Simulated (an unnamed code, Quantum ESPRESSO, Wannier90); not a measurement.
# straight Mg chain, spacing 3.00 Å: Wannier functions and conductance, part 2 of 5

Wanted: localised orbitals and the quantum conductance of this wire: straight Mg chain, spacing 3.00 Å.

Quantum ESPRESSO 7.5 and Wannier90 3.1.0; plane-wave DFT, PBE, GBRV ultrasoft pseudopotentials; cross-check by the unnamed code with PAW datasets.

So far. Step 2 (Self-consistent run): The run needed 11 iterations to bring the estimated error under 1e-07 Ry.

## (4) Neighbour list from wannier90 -pp

Level of this step: maximally localised Wannier functions and ballistic conductance; plane-wave DFT, PBE, GBRV ultrasoft pseudopotentials (Wannier90).

The .win file sets projections and windows: states in the frozen window are kept exactly, the outer window gives room to disentangle.

File wan.win:

```
num_wann = 4
num_bands = 15
num_iter = 200
num_print_cycles = 20
conv_tol = 1e-8
conv_window = 5
guiding_centres = true
dis_num_iter = 1500
dis_conv_tol = 1e-8
dis_win_min = -12.1225
dis_win_max = 7.8775
dis_froz_max = 0.3775
search_shells = 120
fermi_energy = -1.1225

transport = true
transport_mode = bulk
one_dim_axis = z
dist_cutoff = 17.9
dist_cutoff_mode = one_dim
tran_win_min = -4.0
tran_win_max = 2.0
tran_energy_step = 0.02

bands_plot = true
bands_num_points = 96
begin kpoint_path
G 0.0 0.0 0.0 Z 0.0 0.0 0.5
end kpoint_path

begin projections
Mg:s;p
end projections

begin unit_cell_cart
ang
  8.0000000000 0.0000000000 0.0000000000
  0.0000000000 8.0000000000 0.0000000000
  0.0000000000 0.0000000000 3.0000000000
end unit_cell_cart

begin atoms_frac
  Mg 0.0000000000 0.0000000000 0.0000000000
end atoms_frac

mp_grid = 1 1 12
begin kpoints
  0.0 0.0 0.0000000000
  0.0 0.0 0.0833333333
  0.0 0.0 0.1666666667
  0.0 0.0 0.2500000000
  0.0 0.0 0.3333333333
  0.0 0.0 0.4166666667
  0.0 0.0 0.5000000000
  0.0 0.0 0.5833333333
  0.0 0.0 0.6666666667
  0.0 0.0 0.7500000000
  0.0 0.0 0.8333333333
  0.0 0.0 0.9166666667
end kpoints
```

Run with:

```sh
OMP_NUM_THREADS=1 wannier90.x -pp wan > wan.pp.log
```

The program printed:

```text
+---------------------------------------------------+
             |                                                   |
             |                   WANNIER90                       |
             |                                                   |
             +---------------------------------------------------+
             |                                                   |
             |        Welcome to the Maximally-Localized         |
             |        Generalized Wannier Functions code         |
             |                             |
             |                                                   |
             |                                                   |
             |  Wannier90 Developer Group:                       |
             |    Giovanni Pizzi    (EPFL)                       |
             |    Valerio Vitale    (Cambridge)                  |
             |    David Vanderbilt  (Rutgers University)         |
             |    Nicola Marzari    (EPFL)                       |
             |    Ivo Souza         (Universidad del Pais Vasco) |
             |    Arash A. Mostofi  (Imperial College London)    |
             |    Jonathan R. Yates (University of Oxford)       |
             |                                                   |
             |  For the full list of Wannier90 3.x authors,      |
             |  please check the code documentation and the      |
             |  README on the GitHub page of the code            |
             |                                                   |
             |                                                   |
             |  Please cite                                      |
             |                                                   |
             |  [ref] "Wannier90 as a community code:            |
             |        new features and applications",            |
             |        G. Pizzi et al., J. Phys. Cond. Matt. 32,  |
             |        165902 (2020).                             |
             |            |
             |                                                   |
             |  in any publications arising from the use of      |
             |  this code. For the method please cite            |
             |                                                   |
             |  [ref] "Maximally Localized Generalised Wannier   |
             |         Functions for Composite Energy Bands"     |
             |         N. Marzari and D. Vanderbilt              |
             |         Phys. Rev. B 56 12847 (1997)              |
             |                                                   |
             |  [ref] "Maximally Localized Wannier Functions     |
             |         for Entangled Energy Bands"               |
             |         I. Souza, N. Marzari and D. Vanderbilt    |
             |         Phys. Rev. B 65 035109 (2001)             |
             |                                                   |
             |                                                   |
             | Copyright (c) 1996-2020                           |
             |        The Wannier90 Developer Group and          |
             |        individual contributors                    |
             |                                                   |
             |      Release: 3.1.0        5th March    2020      |
             |                                                   |
             | This program is free software; you can            |
             | redistribute it and/or modify it under the terms  |
             | of the GNU General Public License as published by |
             | the Free Software Foundation; either version 2 of |
             | the License, or (at your option) any later version|
             |                                                   |
             | This program is distributed in the hope that it   |
             | will be useful, but WITHOUT ANY WARRANTY; without |
             | even the implied warranty of MERCHANTABILITY or   |
             | FITNESS FOR A PARTICULAR PURPOSE. See the GNU     |
             | General Public License for more details.          |
             |                                                   |
             | You should have received a copy of the GNU General|
             | Public License along with this program; if not,   |
             | write to the Free Software Foundation, Inc.,      |
             | 675 Mass Ave, Cambridge, MA 02139, USA.           |
             |                                                   |
             +---------------------------------------------------+
[date or host left out]
             +---------------------------------------------------+

 ******************************************************************************
 * -> Using CODATA 2006 constant values                                       *
 *    (                      *
 * -> Using Bohr value from CODATA                                            *
 ******************************************************************************

 Running in serial (with parallel executable)

                                    ------
                                    SYSTEM
                                    ------

                              Lattice Vectors (Ang)
                    a_1     8.000000   0.000000   0.000000
                    a_2     0.000000   8.000000   0.000000
                    a_3     0.000000   0.000000   3.000000

                   Unit Cell Volume:     192.00000  (Ang^3)

                        Reciprocal-Space Vectors (Ang^-1)
                    b_1     0.785398   0.000000   0.000000
                    b_2     0.000000   0.785398   0.000000
                    b_3     0.000000   0.000000   2.094395

 *----------------------------------------------------------------------------*
 |   Site       Fractional Coordinate          Cartesian Coordinate (Ang)     |
 +----------------------------------------------------------------------------+
 | Mg   1   0.00000   0.00000   0.00000   |    0.00000   0.00000   0.00000    |
 *----------------------------------------------------------------------------*
                                ------------
                                K-POINT GRID
                                ------------

             Grid size =  1 x  1 x 12      Total points =   12

 *---------------------------------- MAIN ------------------------------------*
 |  Number of Wannier Functions               :                 4             |
 |  Number of Objective Wannier Functions     :                 4             |
[...]
|  Write on-site energies <0n|H|0n> to file  :                 F             |
 |  Use guiding centre to control phases      :                 T             |
 |  Use phases for initial projections        :                 F             |
 |  Iterations before starting guiding centres:                 0             |
 |  Iterations between using guiding centres  :                 1             |
 *----------------------------------------------------------------------------*
 *------------------------------- DISENTANGLE --------------------------------*
 |  Using band disentanglement                :                 T             |
 |  Total number of iterations                :              1500             |
 |  Mixing ratio                              :             0.500             |
 |  Convergence tolerence                     :         1.000E-08             |
 |  Convergence window                        :                 3             |
 *----------------------------------------------------------------------------*
 *-------------------------------- PLOTTING ----------------------------------*
 |  Plotting interpolated bandstructure       :                 T             |
 |   Number of K-path sections                :                 1             |
 |   Divisions along first K-path section     :                96             |
 |   Output format                            :           gnuplot             |
 |   Output mode                              :               s-k             |
 *----------------------------------------------------------------------------*
 |   K-space path sections:                                                   |
 |    From: G       0.000  0.000  0.000     To: Z       0.000  0.000  0.500   |
 *----------------------------------------------------------------------------*
 *------------------------------- TRANSPORT ----------------------------------*
 |  Transport mode                            :              bulk             |
 |   Hamiltonian from external files          :                 F             |
 |   System extended in                       :                 z             |
 |   Centre of the unit cell to which WF are translated (fract. coords):      |
 |                                       0.000000,    0.000000,    0.000000   |
 |  Fermi energy (eV)                         :            -1.123             |
 *----------------------------------------------------------------------------*

 *---------------------------------- K-MESH ----------------------------------*
 +----------------------------------------------------------------------------+
 |                    Distance to Nearest-Neighbour Shells                    |
 |                    ------------------------------------                    |
 |          Shell             Distance (Ang^-1)          Multiplicity         |
 |          -----             -----------------          ------------         |
 |             1                   0.174533                      2            |
 |             2                   0.349066                      2            |
 |             3                   0.523599                      2            |
 |             4                   0.698132                      2            |
 |             5                   0.785398                      4            |
 |             6                   0.804557                      8            |
 |             7                   0.859475                      8            |
 |             8                   0.872665                      2            |
 |             9                   0.943931                      8            |
 |            10                   1.047198                      2            |
 |            11                   1.050827                      8            |
 |            12                   1.110721                      4            |
 |            13                   1.124350                      8            |
 |            14                   1.164280                      8            |
 |            15                   1.174050                      8            |
 |            16                   1.221730                      2            |
[...]
|           113                   3.009112                     16            |
 |           114                   3.019218                     16            |
 |           115                   3.035569                     16            |
 |           116                   3.039329                      8            |
 |           117                   3.053079                     16            |
 |           118                   3.069250                      8            |
 |           119                   3.084101                     16            |
 |           120                   3.139168                     16            |
 +----------------------------------------------------------------------------+
 | The b-vectors are chosen automatically                                     |
 | The following shells are used:   1,  5                                     |
 +----------------------------------------------------------------------------+
 |                        Shell   # Nearest-Neighbours                        |
 |                        -----   --------------------                        |
 |                          1               2                                 |
 |                          5               4                                 |
 +----------------------------------------------------------------------------+
 | Completeness relation is fully satisfied [Eq. (B1), PRB 56, 12847 (1997)]  |
 +----------------------------------------------------------------------------+
 |                  b_k Vectors (Ang^-1) and Weights (Ang^2)                  |
 |                  ----------------------------------------                  |
 |            No.         b_k(x)      b_k(y)      b_k(z)        w_b           |
 |            ---        --------------------------------     --------        |
 |             1         0.000000    0.000000    0.174533    16.414032        |
 |             2         0.000000    0.000000   -0.174533    16.414032        |
 |             3         0.785398    0.000000    0.000000     0.810569        |
 |             4         0.000000    0.785398    0.000000     0.810569        |
 |             5         0.000000   -0.785398    0.000000     0.810569        |
 |             6        -0.785398    0.000000    0.000000     0.810569        |
 +----------------------------------------------------------------------------+
 |                           b_k Directions (Ang^-1)                          |
 |                           -----------------------                          |
 |            No.           x           y           z                         |
 |            ---        --------------------------------                     |
 |             1         0.000000    0.000000    0.174533                     |
 |             2         0.785398    0.000000    0.000000                     |
 |             3         0.000000    0.785398    0.000000                     |
 +----------------------------------------------------------------------------+

 *============================================================================*

 Starting a new Wannier90 calculation ...

 Exiting... wan.nnkp written.
```

## (5) Overlaps and projections

pw2wannier90.x computes the overlaps between neighbouring k-points and the projections.

File wan.p2w.in:

```
&inputpp
  prefix = 'nscf'
  outdir = './out'
  seedname = 'wan'
  write_mmn = .true.
  write_amn = .true.
  write_unk = .false.
/
```

Run with:

```sh
OMP_NUM_THREADS=1 mpirun -n 2 pw2wannier90.x -in wan.p2w.in > wan.p2w.out
```

The program printed:

```text
[banner, memory and clock lines left out]
Program PW2WANNIER v.7.5 starts

          URL

     Reading nscf_save data

     ./out/nscf.save/

     IMPORTANT: XC functional enforced from input :
     Exchange-correlation= PBE
                           (   1   4   3   4   0   0   0)
     Any further DFT definition will be discarded
     Please, verify this is what you really want

     negative rho (up, down):  2.081E-07 0.000E+00
     Reading collected, re-writing distributed wavefunctions

      Spin CASE ( default = unpolarized )

  Wannier mode is: standalone

  -----------------
  *** Reading nnkp
  -----------------

  Checking info from wannier.nnkp file

  - Real lattice is ok
  - Reciprocal lattice is ok
  - K-points are ok
  - Number of wannier functions is ok (  4)
  - All guiding functions are given

  Projections:
    0.000000    0.000000    0.000000  0  1  1    1.000000
    0.000000    0.000000    0.000000  1  1  1    1.000000
    0.000000    0.000000    0.000000  1  2  1    1.000000
    0.000000    0.000000    0.000000  1  3  1    1.000000

  Reading data about k-point neighbours

  All neighbours are found

  Opening pp-files

  *** Compute  A projections

  Number of local k points =       12
       1       2       3       4       5       6       7       8       9      10
      11      12
  AMN calculated

  ---------------
  *** Compute  M
  ---------------

  Number of local k points =       12
       1       2       3       4       5       6       7       8       9      10
      11      12
  MMN calculated

  *** Orbital terms are not computed

  *** SHC terms are not computed

  ----------------
  *** Write bands
  ----------------

  *** Plot info is not printed

  *** Parity info is not printed

  ------------
  *** Stop pp
  ------------

     Internal routines:
```

(Continued in part 3 of 5.)

[Logs are printed without paths, hosts, clocks, repeated set-up lines and the standing remarks that a program may print on its own settings, such as how far it seeks lower states.]

[Hosts, paths, dates, database ids (printed as entryN), source tags and the programs' standing remarks are cut or masked in the printed files.]

[Maps of the electrostatic potential energy from the unnamed code leave out the sawtooth potential of an applied field or a dipole correction, so their vacuum need not be flat; planar profiles and work functions include it.]
